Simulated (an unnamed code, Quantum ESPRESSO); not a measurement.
# Biaxial stiffness, residual stress and cubic elasticity of a 2H-WSSe monolayer from energies at four strains

## Problem

A WSSe monolayer carries sulfur on one face and selenium on the other. Grown or clamped on a substrate, it may be stretched equally along both in-plane axes. A designer then needs the tension this causes, the energy it stores, and the strain at which a constant stiffness ceases to serve.

The total energy of one cell has been computed at biaxial strains of −3 %, −1.5 %, 0 and 1.5 %. The cell and the atomic heights at zero strain come from a relaxation with another code. In the strained runs only the in-plane lattice is scaled; the heights are held. A further run at 3 % is withheld from the fit.

| quantity | symbol | value | unit | origin |
| --- | --- | --- | --- | --- |
| area of the unstrained cell | A | 9.161 | Å² | computed [1] |
| strain step | h | 1.5 | % | setting of the series |
| strain of the outer fitted row | ε_4 | −3 | % | setting of the series |
| strain of the withheld run | ε^* | 3 | % | setting of the series |
| energy of the cell at −1.5 % less that at zero strain | E_- | 28.92 | meV | computed [2] |
| energy of the cell at 1.5 % less that at zero strain | E_+ | 23.27 | meV | computed [2] |
| energy of the cell at −3 % less that at zero strain | E_4 | 116.68 | meV | computed [2] |

[1] Computed: unnamed code, plane-wave DFT, PBE, unnamed-code PAW.

[2] Computed: Quantum ESPRESSO 7.5, plane-wave DFT, PBE, GBRV ultrasoft pseudopotentials.

Constants: e = 1.6022×10⁻¹⁹ C.

1. Find the linear, harmonic and cubic coefficients of the energy.
2. Convert them into the biaxial stiffness, the strain of least energy, the residual stress and a dimensionless third-order constant.
3. Predict the energy at 3 % with a parabola and with the cubic law, and judge what the withheld run says about each.

## Solution

### The energy of equal strains

To second order, a strain ε along both axes stores the energy per area

u = ½C₁₁ε² + C₁₂ε² + ½C₂₂ε² = Kε²

In a hexagonal sheet C₂₂ = C₁₁, so K = C₁₁ + C₁₂. The tension along each axis is half of du/dε, because both axes do work; it equals Kε.

The starting cell need not lie at the minimum of the present calculation, and stretched bonds need not respond like compressed ones. A linear and a cubic term allow for this, and the series is cut after the cubic one:

ΔE = aε + bε² + cε³

Division by ε gives

Y = ΔE/ε = a + bε + cε²

### The three coefficients

With strains in per cent, the strained rows give

Y₋ = 28.92 / (−1.500) = −19.28 meV per %

Y₊ = 23.27 / 1.500 = 15.51 meV per %

Y₄ = 116.68 / (−3.000) = −38.89 meV per %

Between −h and +h the term cε² cancels from the difference of Y, which leaves the harmonic coefficient:

b = (Y₊ − Y₋)/(2h) = (15.51 + 19.28)/(2 × 1.500) = 11.60 meV per %²

The mean of the same two values is a + ch². It is also the linear coefficient of the parabola through the three middle rows:

a₂ = (Y₊ + Y₋)/2 = (15.51 − 19.28)/2 = −1.885 meV per %

Putting a = a₂ − ch² into the expression for Y₄ gives the cubic coefficient:

c = (Y₄ − a₂ − bε₄)/(ε₄² − h²)

c = (−38.89 + 1.885 + 11.60 × 3.000)/(3.000² − 1.500²) = −2.205/6.750 = −0.327 meV per %³

a = a₂ − ch² = −1.885 + 0.327 × 1.500² = −1.149 meV per %

The numerator of c is a small remainder of large terms. An error of 0.1 meV in E₋ would change c by about 5 %, but b by only about 0.2 %.

### Stiffness, residual stress and third-order constant

One meV per %² is 10⁻³ × 10⁴ eV for strain as a pure number. Hence

K = b/A = (11.60 × 10⁻³ × 10⁴ eV / 9.161 Å²) × 1.6022×10⁻¹⁹ J/eV × 10²⁰ Å²/m² = 202.9 N/m

A value in GPa would require a thickness for the monolayer, which is a convention.

Near the minimum the cubic term is negligible, and

ε₀ = −a/(2b) = 1.149/(2 × 11.60) = 0.050 %

The residual stress follows from the slope at zero strain:

σ₀ = a/(2A) = −Kε₀ ≈ −200 N/m × 0.0005 = −0.1 N/m

The sign means compression: the monolayer would expand slightly if released. This stress is a mismatch between the relaxation and the present calculation, and says nothing about stress in a grown sheet.

The third-order constant, relative to the stiffness, is

100c/b = 100 × (−0.327)/11.60 = −2.82

Apart from the small linear term, ΔE ≈ AKε²(1 − 2.82ε), with ε as a pure number. The negative sign expresses bonds that soften in tension and stiffen in compression. The value belongs to the linear strain used here. With the finite strain η = ε + ½ε², one has η² ≈ ε² + ε³, so the harmonic term already supplies +1 and the constant for η is about −3.8.

### Energy at the withheld strain

The parabola gives

E*₂ = a₂ε* + bε*² = −1.885 × 3.000 + 11.60 × 3.000² = 98.74 meV

The cubic law gives

E*₃ = aε* + bε*² + cε*³ = −3.447 + 104.4 − 8.829 = 92.12 meV

| step | symbol | value | unit |
| --- | --- | --- | --- |
| Y at −h | Y_- | −19.28 | meV per % |
| Y at +h | Y_+ | 15.51 | meV per % |
| Y at the outer row | Y_4 | −38.89 | meV per % |
| harmonic coefficient | b | 11.60 | meV per %² |
| linear coefficient of the parabola through the three middle rows | a_2 | −1.885 | meV per % |
| cubic coefficient | c | −0.327 | meV per %³ |
| linear coefficient with the cubic term | a | −1.149 | meV per % |
| biaxial stiffness | K | 202.9 | N/m |
| strain of least energy | ε_0 | 0.050 | % |
| third-order constant over the stiffness | 100c/b | −2.82 | – |
| predicted energy, parabola | E^*_2 | 98.74 | meV |
| predicted energy, cubic | E^*_3 | 92.12 | meV |

| quantity | estimate | reference | unit | estimate less reference |
| --- | --- | --- | --- | --- |
| energy at 3 %, cubic law | 92.12 | 93.58 (a) | meV | −1.5 (−1.6 %) |
| energy at 3 %, parabola | 98.74 | 93.58 (a) | meV | +5.2 (+5.5 %) |
| stiffness, against a parabola fitted to five strains at another level | 202.9 | 196.1 (b) | N/m | +6.8 (+3.5 %) |

(a) Full calculation of the withheld strain, by Quantum ESPRESSO 7.5, plane-wave DFT, PBE, GBRV ultrasoft pseudopotentials.

(b) Full calculation: Quantum ESPRESSO 7.5, plane-wave DFT, PBEsol, GBRV ultrasoft pseudopotentials.

### What the withheld run shows

The parabola is 5.2 meV too high, as expected when the bonds soften in tension. The cubic law reduces the miss to 1.5 meV and reverses its sign. It does so one step outside the fitted range, on the side opposite to the outer row.

A missing quartic term dε⁴ can explain the remainder. A cubic that meets a quartic curve at −2h, −h, 0 and h falls short of it elsewhere by

dε(ε − h)(ε + h)(ε + 2h)

which is 24dh⁴ at ε = 2h. The miss thus implies a positive d of about 0.012 meV per %⁴. Expanding the product shows that the true cubic coefficient would be c + 2hd, about a tenth smaller in size than the fitted one. The harmonic coefficient would change by only dh², about 0.2 %.

This reading is argued, not proved. A cubic has no fourth difference, so its prediction is, apart from rounding, also 4E₊ + 4E₋ − E₄, and an error in either inner energy enters fourfold. At a fixed cutoff the set of plane waves changes in small steps with the cell. The sign of d is secure only if the energies are smooth to about 0.1 meV.

### How far the stiffness can be trusted

The PBEsol stiffness is 6.8 N/m lower, but it differs in both functional and fit. The fit is not the cause: a five-point parabola through the PBE energies gives a slightly higher stiffness, not a lower one. The common cell is. The full calculation with PBEsol has its least energy at a lattice roughly 1.4 % shorter, so this cell is already stretched for it. At its own minimum PBEsol is the stiffer of the two, but the curvature 2b + 6cε falls by about 8 % for each 1 % of stretch, which more than cancels that lead.

For a real sheet the held heights matter more. A free sheet thins under tension and thickens under compression, which lowers the energy in both cases. In sheets of this family the relaxed stiffness is lower by roughly a fifth, a rough figure from general experience. The value of K found here is therefore an upper estimate within this level of calculation, and a designer should use a relaxed one. The withheld run cannot reveal this difference, since its heights are held too.

With held heights, and apart from the small residual stress, a strain of 1 % causes a tension Kε of about 2.0 N/m and stores an energy Kε² of about 0.020 J/m². The cubic term lowers the tension by the fraction 1.5 × 2.82ε, about 4 % at 1 % strain. If an error of about 5 % in the tension is the limit, a constant stiffness therefore serves only up to roughly 1 % strain.

### A neighbouring quantity

Strain along one axis alone, with the other held, stores ½C₁₁ε² per area. The same fit would give C₁₁, and subtracting it from K would give C₁₂. Repeating it along the perpendicular axis must return the same harmonic stiffness, which would test both the hexagonal symmetry of the calculation and the smoothness of its energies.

Wall times in the study that this comes from, which may hold more runs than are used here (WSeS, k-mesh 12×12×1), on shared hosts:

| program | run | level | atoms | cutoff | hardware | wall time |
| --- | --- | --- | --- | --- | --- | --- |
| unnamed code | cell relaxation | PBE | 3 | 420 eV | 2 threads of Arm Neoverse N1 | 41 s |
